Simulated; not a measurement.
# Ionisation potential and electron affinity of Ge7H (hydrogen-terminated (111) film, 14 layers), part 2 of 2

Wanted: ionisation potential and electron affinity of Ge7H (hydrogen-terminated (111) film, 14 layers) from density functionals and G0W0.

Density functionals and G0W0, plane waves, PAW, Coulomb interaction cut off across the vacuum. Known limits of the many-body steps: not at the basis limit; coarse mesh for a sheet; no spin-orbit coupling.

So far. Step 2 (PBEsol, 6×6×1 mesh): The gap is direct, at Γ. Step 3 (HSE06, 6×6×1 mesh): The gap stands +0.70 eV against PBEsol.

## (4) G0W0@PBEsol, 678 bands, 6×6×1 mesh

G0W0 replaces the xc potential by the self-energy, built once from these orbitals. Only a window of levels is corrected, while the sums run over the empty bands that the input names. This step takes PAW set soft_1 files.

This step: G0W0 on PBEsol, plane waves, PAW; PAW set soft_1.

Contents of input.yaml:

```yaml
crystal:
  lattice:
    - [4.000810168, 0.0, 0.0]
    - [-2.000405084, 3.4648032412, 0.0]
    - [0.0, 0.0, 70.1]
  atoms:
    - { symbol: Ge, position: [0.3333333333, 0.6666666667, 0.3548034974] }
    - { symbol: Ge, position: [0.0, 0.0, 0.3659580372] }
    - { symbol: Ge, position: [0.0, 0.0, 0.4008319631] }
    - { symbol: Ge, position: [0.6666666667, 0.3333333333, 0.4125004126] }
    - { symbol: Ge, position: [0.6666666667, 0.3333333333, 0.4474867353] }
    - { symbol: Ge, position: [0.3333333333, 0.6666666667, 0.4591571003] }
    - { symbol: Ge, position: [0.3333333333, 0.6666666667, 0.4941634775] }
    - { symbol: Ge, position: [0.0, 0.0, 0.5058365225] }
    - { symbol: Ge, position: [0.0, 0.0, 0.5408428997] }
    - { symbol: Ge, position: [0.6666666667, 0.3333333333, 0.5525132647] }
    - { symbol: Ge, position: [0.6666666667, 0.3333333333, 0.5874995874] }
    - { symbol: Ge, position: [0.3333333333, 0.6666666667, 0.5991680369] }
    - { symbol: Ge, position: [0.3333333333, 0.6666666667, 0.6340419628] }
    - { symbol: Ge, position: [0.0, 0.0, 0.6451965026] }
    - { symbol: H, position: [0.3333333333, 0.6666666667, 0.3326506623] }
    - { symbol: H, position: [0.0, 0.0, 0.6673493377] }
  periodic: [true, true, false]
kpoints:
  mp_grid: { grid: [6, 6, 1] }
hamiltonian:
  xc: pbesol
  pseudopotentials: { kind: paw, paw: { folder: soft_1 }, xc_functional: pbe }
scf:
  occupations: { method: fixed }
gw:
  n_empty_bands: 579
  ecut_chi: 41
  qp_bands: [v4, c4]
  qp_kpoints: band_edges
  screening: { model: contour_deformation }
```

On the command line:

```sh
$ dft run input.yaml --threads 3 --pin off --max-ram 92160MiB --backend cuda --events-out ev --progress --plain --runs-dir out --devices 1 --max-vram 13GiB
```

Numbers of over 12 decimals in the logs are rounded to 6 here.

The log of the run:

```text
GPUs: using 1 of 1 available (devices: 1).
[...]
GPU FFT provider: cuFFT
GPU libraries: cuBLAS 13.8.2, cuFFT 12.4.0, cuSOLVER 12.3.4
Crystal: 16 atoms, lattice volume = 971.728 Å³
Basis set: ecut = 420 eV, 19147 PW (Γ)
Bands: 119, of which v1, the nominal top of the filled ones, is band 99 counted from 1 (98 counted from 0)
Symmetry: 12 space group operations
[...]
k-points: 7 of 36
[...]
3   100     -3.7042   -10.2310    -3.0890   -13.7788  0.7233    -3.1825    -3.2455  root ?
[...]
6   100     -2.5472    -7.8387    -3.6416   -11.8077  0.7211    -2.2011    -2.2198  root
     6   101     -2.5124    -7.8564    -3.6438   -11.8277  0.7206    -2.1665    -2.1849  root
     6   102     -2.5124    -7.8564    -3.6438   -11.8277  0.7206    -2.1665    -2.1849  root
     6   103     -1.8927    -7.7757    -3.8268   -11.9902  0.7770    -1.4291    -1.5050  root
[key lines of the parts left out:]
SCF converged after 12 iterations
Free energy (F): -59579.606264 eV
Fermi energy:    -4.228924 eV
```

It took 88 s on 1 × NVIDIA H100 80GB HBM3 (shared by 6 runs) with 3 threads of AMD EPYC 7R13 (Zen 3), shared host; peak memory 3.7 GiB; 2.1 min of CPU time.

This step gave:

* bands summed: 678
* plane waves in the screening matrix: 565
* G0W0 gap on the mesh: 0.8091 eV
* k of the valence top: 0, 0, 0
* k of the conduction bottom: 0, 0, 0
* starting gap on the mesh: 0.2285 eV
* least direct G0W0 gap on the computed points: 0.8091 eV

The gap on the mesh goes from 0.23 eV to 0.81 eV, a correction of +0.58 eV. The program marks an edge row as in doubt. Between the two edge states, bare exchange in place of the xc potential would open the gap by 4.64 eV, and correlation takes back 4.06 eV.

## (5) G0W0@PBEsol, 1532 bands, 6×6×1 mesh

Bands and screening cutoff are moved together, since each hides the error of the other.

input.yaml: that of step 4 with these lines changed.

```diff
@@ -30,5 +30,6 @@
   occupations: { method: fixed }
+  convergence: { dr2_threshold: 1.0e-10 }
 gw:
-  n_empty_bands: 579
-  ecut_chi: 41
+  n_empty_bands: 1433
+  ecut_chi: 75.0
   qp_bands: [v4, c4]
```

The log of the run:

```text
GPUs: using 1 of 1 available (devices: 1).
[...]
GPU FFT provider: cuFFT
GPU libraries: cuBLAS 13.8.2, cuFFT 12.4.0, cuSOLVER 12.3.4
Crystal: 16 atoms, lattice volume = 971.728 Å³
Basis set: ecut = 420 eV, 19147 PW (Γ)
Bands: 119, of which v1, the nominal top of the filled ones, is band 99 counted from 1 (98 counted from 0)
Symmetry: 12 space group operations
[...]
k-points: 7 of 36
[...]
0   103     -3.7306   -10.8591    -3.3845   -14.5946  0.7035    -3.3691    -3.3795  root
[...]
6   100     -2.5473    -7.8387    -3.8165   -11.8077  0.7193    -2.3918    -2.3948  root
     6   101     -2.5125    -7.8564    -3.8195   -11.8277  0.7186    -2.3577    -2.3607  root
     6   102     -2.5125    -7.8564    -3.8195   -11.8277  0.7186    -2.3577    -2.3607  root
     6   103     -1.8927    -7.7757    -4.0052   -11.9903  0.7738    -1.6505    -1.6833  root
[key lines of the parts left out:]
SCF converged after 15 iterations
Free energy (F): -59579.606264 eV
Fermi energy:    -4.228960 eV
```

It took 2.3 min on 1 × NVIDIA H100 80GB HBM3 (shared by 6 runs) with 3 threads; peak memory 8 GiB; 3.4 min of CPU time.

This step gave:

| Quantity | Value |
| --- | --- |
| bands summed | 1532 |
| plane waves in the screening matrix | 1401 |
| G0W0 gap on the mesh | 0.7198 eV |
| k of the valence top | 0, 0, 0 |
| k of the conduction bottom | 0, 0, 0 |
| starting gap on the mesh | 0.2285 eV |
| least direct G0W0 gap on the computed points | 0.7198 eV |

Against the run with 6×6×1 mesh, 579 empty bands, screening to 41 eV, PAW set soft_1 files, the gap moves by −0.09 eV.

## (6) Edges on one scale

Energies in eV below the vacuum level of the top face. Times are wall times on 1 × NVIDIA H100 80GB HBM3 (shared by 6 runs) with 3 threads of AMD EPYC 7R13 (Zen 3), shared host, good to a factor of about two.

```csv
level,mesh,ionisation potential,electron affinity,difference,time
PBEsol,6×6×1,4.23,4.00,0.23,13 s
HSE06,6×6×1,4.57,3.65,0.93,3.2 min
"G0W0@PBEsol, 678 bands",6×6×1,4.06,3.25,0.81,88 s
"G0W0@PBEsol, 1532 bands",6×6×1,4.40,3.68,0.72,2.3 min
```

## (7) Results

| Quantity | Value |
| --- | --- |
| PBEsol | IP 4.23 eV, EA 4.00 eV |
| HSE06 | IP 4.57 eV, EA 3.65 eV |
| G0W0@PBEsol, 1532 bands (short of the band limit) | IP 4.40 eV, EA 3.68 eV |
| estimated G0W0 limit | IP 4.67 eV, EA 4.02 eV |
| known limits | not at the basis limit; coarse mesh for a sheet; no spin-orbit coupling |

What this shows: From 678 to 1532 bands the ionisation potential grows by +0.34 eV while the gap changes by −0.09 eV. A line in one over the bands estimates limits of 4.67 eV and 4.02 eV. Against PBEsol, G0W0 at that limit moves the valence edge by −0.44 eV and the conduction edge by −0.02 eV. Absolute G0W0 levels, the valence edge above all, usually converge more slowly with bands than the gap, and all values hold for this one mesh. In a film the band edges may be surface states, so its gap need not approach the bulk's. At these cutoffs the gaps of films stand short of the band limit, often by tenths of an eV, while the trend with thickness is less touched. The mesh in the plane is coarse for a sheet; gap and any exciton binding can still move on denser ones. The many-body steps are scalar-relativistic: spin-orbit coupling is not in them. The program marks a band-edge row as in doubt, so the gap is less sure than its digits.

[Paths, hosts, dates, memory and timing lines, banners, echoed tables and standing remarks are left out of the program output.]

[Logs are printed without paths, hosts, clocks, repeated set-up lines and the standing remarks that a program may print on its own settings, such as how far it seeks lower states.]

[Runs of the session that timed out or met a known fault of the program may be left out.]

[Cells called generated may have been cut or substituted from an entry of the Crystallography Open Database or the Materials Project.]

[Hosts, paths, dates, database ids (printed as entryN), source tags and the programs' standing remarks are cut or masked in the printed files.]
